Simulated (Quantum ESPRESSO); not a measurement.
Records of electronic-structure calculations. Some values are withheld and marked by numbers in brackets.

### Angle-resolved view of the (110) face of zinc-blende BN (18-atom slab)

The cell holds 18 atoms: 9 N and 9 B. Cell: a = 2.556 Å, b = 3.615 Å, c = 24.525 Å, α = 90.0°, β = 90.0°, γ = 90.0°. It derives from BN. How the cell was made: stoichiometric; both faces alike; atomic planes: 9.; then relaxed. Regions: L1, 2 atoms (1 B and 1 N); L2, 2 atoms (1 N and 1 B); L3, 2 atoms (1 N and 1 B); mid, 6 atoms (3 B and 3 N); rest, 6 atoms (3 B and 3 N). Vacuum lies along c.

| Item | Value |
| --- | --- |
| method | DFT, PBEsol, plane waves, ultrasoft GBRV pseudopotentials, scalar-relativistic |
| program | Quantum ESPRESSO 7.5 |
| settings of one run | cutoff 544.2 eV, 10×8×1 k-mesh, fd occupations, smearing width 0.02 eV, gbrv-pbesol-1.5, 50 bands, photon energies (21.2, 100, 150, 1486.7, 8047.8) eV, gaussian fwhm 0.45 eV, lorentzian fwhm at zero 0.05 eV, lorentzian slope 0.08 eV per eV, sample temperature 77 K, light linear, analyser angle 54.7 deg from the beam (unpolarised) or the polarisation (linear), emission gaussian fwhm 0.3 eV, emission angle 60 deg from the normal, DOS method Gaussian |
| notes | The affinity uses the Kohn–Sham gap, which is too small, so the true affinity is lower and the true ionisation potential usually higher. |
| ionisation potential | [1] |
| electron affinity (Kohn–Sham) | [2] |
| states held at the top | -0.04 eV at S (44 % on each face); -0.14 eV at S (45 % on each face); -0.37 eV at Y (46 % on each face); -0.40 eV at Y (46 % on each face) |

Fill in the bracketed values.

[1] ionisation potential (BN): 6.71 eV. The valence top of the (110) face of zinc-blende BN (18-atom slab) lies 6.71 eV below the vacuum and the lowest empty level 4.31 eV.
[2] electron affinity (Kohn–Sham) (BN): 4.31 eV. The valence top of the (110) face of zinc-blende BN (18-atom slab) lies 6.71 eV below the vacuum and the lowest empty level 4.31 eV.

Wall times in the study that this comes from, which may hold more runs than are used here (PBEsol, BN, 18 atoms, cutoff 544.2 eV), on shared hosts:

| program | run | k-mesh | hardware | wall time |
| --- | --- | --- | --- | --- |
| Quantum ESPRESSO's pw.x | relaxation of atoms | 8×6×1 | 4 MPI ranks of Arm Neoverse V2 | 7 min |
| Quantum ESPRESSO's pw.x | SCF | 10×8×1 | 4 MPI ranks of Arm Neoverse V2 | 81 s |
| Quantum ESPRESSO's pp.x and average.x | post-processing | 10×8×1 | 1 thread of Arm Neoverse V2 | 1.4 s |
| Quantum ESPRESSO's projwfc.x | projections | 10×8×1 | 4 MPI ranks of Arm Neoverse V2 | 1.9 s |
| Quantum ESPRESSO's pw.x | bands at fixed density | – | 4 MPI ranks of Arm Neoverse V2 | 49 s |

Each time is that of one step. Some steps read the files of earlier runs, which need not all be listed here.

[Hosts, paths, dates, database ids (printed as entryN), source tags and the programs' standing remarks are cut or masked in the printed files.]

[Maps of the electrostatic potential energy from the unnamed code leave out the sawtooth potential of an applied field or a dipole correction, so their vacuum need not be flat; work functions include it.]
